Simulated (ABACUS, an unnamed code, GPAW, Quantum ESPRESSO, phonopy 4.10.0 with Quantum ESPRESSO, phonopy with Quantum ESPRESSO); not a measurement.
# LaAlS3 (Pm-3m): zone-centre modes from displaced atoms, part 2 of 2

Is this structure of LaAlS3 (Pm-3m) stable at the zone centre?

Quantum ESPRESSO 7.5; DFT PBE, plane waves, GBRV ultrasoft pseudopotentials (first level; the others are named where they enter).

So far. Step 2 (A first look): No gap opens on this mesh, so smearing is kept; the start stands at 3.7 GPa.

The structure was built from a prototype and need not be the compound's stable phase.

**6. From forces to phonons, Quantum ESPRESSO PBE (own cell)**

Forces over shifts give the constants, symmetry fills in the rest, and the drift of the forces is removed so that the acoustic modes vanish at Γ.

phonons.py

```python
import numpy as np
import phonopy

ph = phonopy.load('phonopy_disp.yaml', produce_fc=False, is_nac=False)
f = np.load('forces.npy')
ph.forces = f - f.mean(axis=1, keepdims=True)
ph.produce_force_constants()
ph.symmetrize_force_constants()
ph.run_qpoints([[0, 0, 0]])
print('THz', np.round(ph.qpoints.frequencies[0], 3))
ph.set_irreps([0, 0, 0], degeneracy_tolerance=0.05)
ph.show_irreps()
```

The run is started by

```sh
$ python phonons.py
```

The log of the run:

```text
THz [-2.886 -2.886 -2.886 -2.729 -2.729 -2.729 -0.    -0.     0.     3.194
  3.194  3.194 11.921 11.921 11.921]

-------------------------------
  Irreducible representations
-------------------------------
q-point: [0. 0. 0.]
Point group: m-3m
Point group at q-point: m-3m

Original rotation matrices:

     1         2         3         4         5         6
 --------  --------  --------  --------  --------  --------
  1  0  0  -1  0  0   0 -1  0   0  1  0  -1  0  0   1  0  0
  0  1  0   0 -1  0   1  0  0  -1  0  0   0 -1  0   0  1  0
  0  0  1   0  0 -1   0  0  1   0  0 -1   0  0  1   0  0 -1

     7         8         9        10        11        12
 --------  --------  --------  --------  --------  --------
  0  1  0   0 -1  0   1  0  0  -1  0  0   0 -1  0   0  1  0
 -1  0  0   1  0  0   0 -1  0   0  1  0  -1  0  0   1  0  0
  0  0  1   0  0 -1   0  0 -1   0  0  1   0  0 -1   0  0  1

    13        14        15        16        17        18
 --------  --------  --------  --------  --------  --------
 -1  0  0   1  0  0   0  1  0   0 -1  0   0  0  1   0  0 -1
  0  1  0   0 -1  0   1  0  0  -1  0  0   1  0  0  -1  0  0
  0  0 -1   0  0  1   0  0 -1   0  0  1   0  1  0   0 -1  0

    19        20        21        22        23        24
 --------  --------  --------  --------  --------  --------
  0  0  1   0  0 -1   0  0  1   0  0 -1   0  0  1   0  0 -1
  0 -1  0   0  1  0  -1  0  0   1  0  0   0  1  0   0 -1  0
  1  0  0  -1  0  0   0 -1  0   0  1  0  -1  0  0   1  0  0

    25        26        27        28        29        30
 --------  --------  --------  --------  --------  --------
  0  0 -1   0  0  1   0  0 -1   0  0  1   0  0 -1   0  0  1
  1  0  0  -1  0  0   0 -1  0   0  1  0  -1  0  0   1  0  0
  0 -1  0   0  1  0  -1  0  0   1  0  0   0  1  0   0 -1  0

    31        32        33        34        35        36
 --------  --------  --------  --------  --------  --------
  0  0 -1   0  0  1   0  1  0   0 -1  0   1  0  0  -1  0  0
[...]
37        38        39        40        41        42
 --------  --------  --------  --------  --------  --------
[...]
43        44        45        46        47        48
 --------  --------  --------  --------  --------  --------
[...]
Transformation matrix:

 1.000  0.000  0.000
 0.000  1.000  0.000
 0.000  0.000  1.000

Rotation matrices after transformation matrix:

     E         i        C4        S4       C4^2       sgh
 --------  --------  --------  --------  --------  --------
[...]
C4        S4       C4^2       sgh       C2        sgd
 --------  --------  --------  --------  --------  --------
[...]
C4^2       sgh       C2        sgd       C3        S6
 --------  --------  --------  --------  --------  --------
[...]
C2        sgd       C3        S6        C4        S4
 --------  --------  --------  --------  --------  --------
[...]
C3        S6        C2        sgd       C3        S6
 --------  --------  --------  --------  --------  --------
[...]
C4        S4        C3        S6        C4        S4
 --------  --------  --------  --------  --------  --------
[...]
0  1  0   0 -1  0   0  0  1   0  0 -1   0  0  1   0  0 -1
  1  0  0  -1  0  0   1  0  0  -1  0  0   0 -1  0   0  1  0

    C3        S6        C2        sgd       C3        S6
 --------  --------  --------  --------  --------  --------
  0 -1  0   0  1  0  -1  0  0   1  0  0   0 -1  0   0  1  0
  0  0  1   0  0 -1   0  0  1   0  0 -1   0  0 -1   0  0  1
 -1  0  0   1  0  0   0  1  0   0 -1  0   1  0  0  -1  0  0

    C2        sgd       C3        S6        C4        S4
 --------  --------  --------  --------  --------  --------
 -1  0  0   1  0  0   0  1  0   0 -1  0   1  0  0  -1  0  0
  0  0 -1   0  0  1   0  0 -1   0  0  1   0  0 -1   0  0  1
  0 -1  0   0  1  0  -1  0  0   1  0  0   0  1  0   0 -1  0

Character table:

  1 (  -2.886): T2u
    ( 3,   0.0) ( 3, 180.0) ( 1, 180.0) ( 1,   0.0) ( 1, 180.0) ( 1,   0.0)
    ( 1, 180.0) ( 1,   0.0) ( 1, 180.0) ( 1,   0.0) ( 1,   0.0) ( 1, 180.0)
    ( 1, 180.0) ( 1,   0.0) ( 1,   0.0) ( 1, 180.0) ( 0,   0.0) ( 0,   0.0)
    ( 1,   0.0) ( 1, 180.0) ( 0,   0.0) ( 0,   0.0) ( 1, 180.0) ( 1,   0.0)
    ( 0,   0.0) ( 0,   0.0) ( 1,   0.0) ( 1, 180.0) ( 0,   0.0) ( 0,   0.0)
    ( 1, 180.0) ( 1,   0.0) ( 0,   0.0) ( 0,   0.0) ( 1, 180.0) ( 1,   0.0)
    ( 0,   0.0) ( 0,   0.0) ( 1,   0.0) ( 1, 180.0) ( 0,   0.0) ( 0,   0.0)
    ( 1,   0.0) ( 1, 180.0) ( 0,   0.0) ( 0,   0.0) ( 1, 180.0) ( 1,   0.0)

  4 (  -2.729): T1u
    ( 3,   0.0) ( 3, 180.0) ( 1,   0.0) ( 1, 180.0) ( 1, 180.0) ( 1,   0.0)
    ( 1,   0.0) ( 1, 180.0) ( 1, 180.0) ( 1,   0.0) ( 1, 180.0) ( 1,   0.0)
    ( 1, 180.0) ( 1,   0.0) ( 1, 180.0) ( 1,   0.0) ( 0,   0.0) ( 0,   0.0)
    ( 1, 180.0) ( 1,   0.0) ( 0,   0.0) ( 0,   0.0) ( 1,   0.0) ( 1, 180.0)
    ( 0,   0.0) ( 0,   0.0) ( 1, 180.0) ( 1,   0.0) ( 0,   0.0) ( 0,   0.0)
    ( 1,   0.0) ( 1, 180.0) ( 0,   0.0) ( 0,   0.0) ( 1,   0.0) ( 1, 180.0)
    ( 0,   0.0) ( 0,   0.0) ( 1, 180.0) ( 1,   0.0) ( 0,   0.0) ( 0,   0.0)
    ( 1, 180.0) ( 1,   0.0) ( 0,   0.0) ( 0,   0.0) ( 1,   0.0) ( 1, 180.0)

  7 (  -0.000): T1u
[...]
10 (   3.194): T1u
[...]
13 (  11.921): T1u
    ( 3,   0.0) ( 3, 180.0) ( 1,   0.0) ( 1, 180.0) ( 1, 180.0) ( 1,   0.0)
    ( 1,   0.0) ( 1, 180.0) ( 1, 180.0) ( 1,   0.0) ( 1, 180.0) ( 1,   0.0)
    ( 1, 180.0) ( 1,   0.0) ( 1, 180.0) ( 1,   0.0) ( 0,   0.0) ( 0,   0.0)
    ( 1, 180.0) ( 1,   0.0) ( 0,   0.0) ( 0,   0.0) ( 1,   0.0) ( 1, 180.0)
    ( 0,   0.0) ( 0,   0.0) ( 1, 180.0) ( 1,   0.0) ( 0,   0.0) ( 0,   0.0)
    ( 1,   0.0) ( 1, 180.0) ( 0,   0.0) ( 0,   0.0) ( 1,   0.0) ( 1, 180.0)
    ( 0,   0.0) ( 0,   0.0) ( 1, 180.0) ( 1,   0.0) ( 0,   0.0) ( 0,   0.0)
    ( 1, 180.0) ( 1,   0.0) ( 0,   0.0) ( 0,   0.0) ( 1,   0.0) ( 1, 180.0)
```

Worked out from the results:

```
highest optical zone-centre mode (no LO-TO term) : 397.7 cm⁻¹
lowest optical zone-centre mode                  : -96.28 cm⁻¹
```

No LO-TO term; unit eigenvectors of the mass-weighted matrix. The modes at Γ (shares of kinetic energy by element, %) (negative means imaginary):

| mode | frequency (cm⁻¹) | symmetry | La % | Al % | S % |
| --- | --- | --- | --- | --- | --- |
| 1 | -96.3 | T2u | 0 | 0 | 100 |
| 2 | -96.3 | T2u | 0 | 0 | 100 |
| 3 | -96.3 | T2u | 0 | 0 | 100 |
| 4 | -91.0 | T1u | 39 | 0 | 61 |
| 5 | -91.0 | T1u | 39 | 0 | 61 |
| 6 | -91.0 | T1u | 39 | 0 | 61 |
| 7 | 0.0 | T1u | 53 | 10 | 37 |
| 8 | 0.0 | T1u | 53 | 10 | 37 |
| 9 | 0.0 | T1u | 53 | 10 | 37 |
| 10 | 106.5 | T1u | 8 | 55 | 37 |
| 11 | 106.5 | T1u | 8 | 55 | 37 |
| 12 | 106.5 | T1u | 8 | 55 | 37 |
| 13 | 397.7 | T1u | 0 | 35 | 65 |
| 14 | 397.7 | T1u | 0 | 35 | 65 |
| 15 | 397.7 | T1u | 0 | 35 | 65 |

Displacements in mode 3 (-96.3 cm⁻¹), the largest set to 1:
```
La1  0.00  0.00  0.00
Al2  0.00  0.00  0.00
S3   0.09  0.33  0.00
S4  -0.09  0.00 -1.00
S5   0.00 -0.33  1.00
```

Displacements in mode 5 (-91.0 cm⁻¹), the largest set to 1:
```
La1  0.00  0.17  0.56
Al2  0.00 -0.02 -0.08
S3   0.00 -0.30 -0.36
S4   0.00 -0.11 -1.00
S5   0.00 -0.30 -1.00
```

The lowest optical mode at Γ is imaginary, 96i cm⁻¹.

**7. Displaced cells, GPAW PBE dzp**

Atomic orbitals (dzp) on a grid make a smaller and less complete basis than plane waves.

This step: DFT PBE, scalar-relativistic, numerical atomic orbitals (dzp), GPAW PAW setups (GPAW 26.7.0).

forces.py

```python
import os
import numpy as np
from ase.io import read, write
from gpaw import GPAW, FermiDirac
from glob import glob
from ase.parallel import parprint, world

def calculator(label):
    return GPAW(mode='lcao', basis='dzp', h=0.14, xc='PBE', kpts={'size': (8, 8, 8), 'gamma': True},
                occupations=FermiDirac(0.1), convergence={'density': 1e-7}, maxiter=200, txt=label + '.txt')

forces = []
for name in sorted(glob('POSCAR-*')):
    atoms = read(name, format='vasp')
    atoms.calc = calculator(name.replace('POSCAR', 'disp'))
    forces.append(atoms.get_forces())
    parprint(name, 'energy', round(atoms.get_potential_energy(), 6), 'eV  largest force', round(float(abs(forces[-1]).max()), 5), 'eV/A', flush=True)
if world.rank == 0:
    np.save('forces.npy', np.array(forces))
```

POSCAR

```
La Al S 
 1.0000000000000000
     4.6788945999999996    0.0000000000000000    0.0000000000000000
     0.0000000000000000    4.6788945999999996    0.0000000000000000
     0.0000000000000000    0.0000000000000000    4.6788945999999996
 La  Al  S  
   1   1   3
Direct
  0.0000000000000000  0.0000000000000000  0.0000000000000000
  0.5000000000000000  0.5000000000000000  0.5000000000000000
  0.5000000000000000  0.5000000000000000  0.0000000000000000
  0.5000000000000000  0.0000000000000000  0.5000000000000000
  0.0000000000000000  0.5000000000000000  0.5000000000000000
```

displace.py

```python
import phonopy
from phonopy.interface.calculator import read_crystal_structure, write_supercells_with_displacements

cell, info = read_crystal_structure('POSCAR', interface_mode='vasp')
ph = phonopy.Phonopy(cell, supercell_matrix=[1, 1, 1], primitive_matrix='P')
ph.generate_displacements(distance=0.03)
write_supercells_with_displacements('vasp', ph.supercell, ph.supercells_with_displacements)
ph.save('phonopy_disp.yaml')
print(len(ph.supercells_with_displacements), 'displaced supercells of', len(ph.supercell), 'atoms')
```

The run is started by

```sh
$ python displace.py
$ mpirun -n 2 gpaw python forces.py
```

The log of the run:

```text
POSCAR-001 energy -26.559222 eV  largest force 0.02145 eV/A
```

The run was cut off at its time limit.

The time allotted to this level ran out, so this level gives no phonons.

**8. What came out**

```json
{
  "space group after relaxation": "Pm-3m",
  "highest optical zone-centre mode (no LO-TO term) (first level)": "397.7 cm⁻¹"
}
```

With Quantum ESPRESSO PBE the optical modes of LaAlS3 at the zone centre run from 96i to 398 cm⁻¹, so the structure is a saddle point at this level. No phonons were obtained from ABACUS PBE and GPAW PBE dzp. These are harmonic frequencies at zero temperature: anharmonic shifts and linewidths and thermal expansion are left out. Spin-orbit coupling is left out, which can matter for the heavy elements here. In a metal the frequencies hang on the k mesh and the smearing, most of all near Kohn anomalies. The structure is a hypothetical one, built on a prototype.

[Host names and launcher messages were left out of these logs when they were recorded.]

[Logs are printed without paths, hosts, clocks, repeated set-up lines and the standing remarks that a program may print on its own settings, such as how far it seeks lower states.]

[Hosts, paths, dates, database ids (printed as entryN), source tags and the programs' standing remarks are cut or masked in the printed files.]
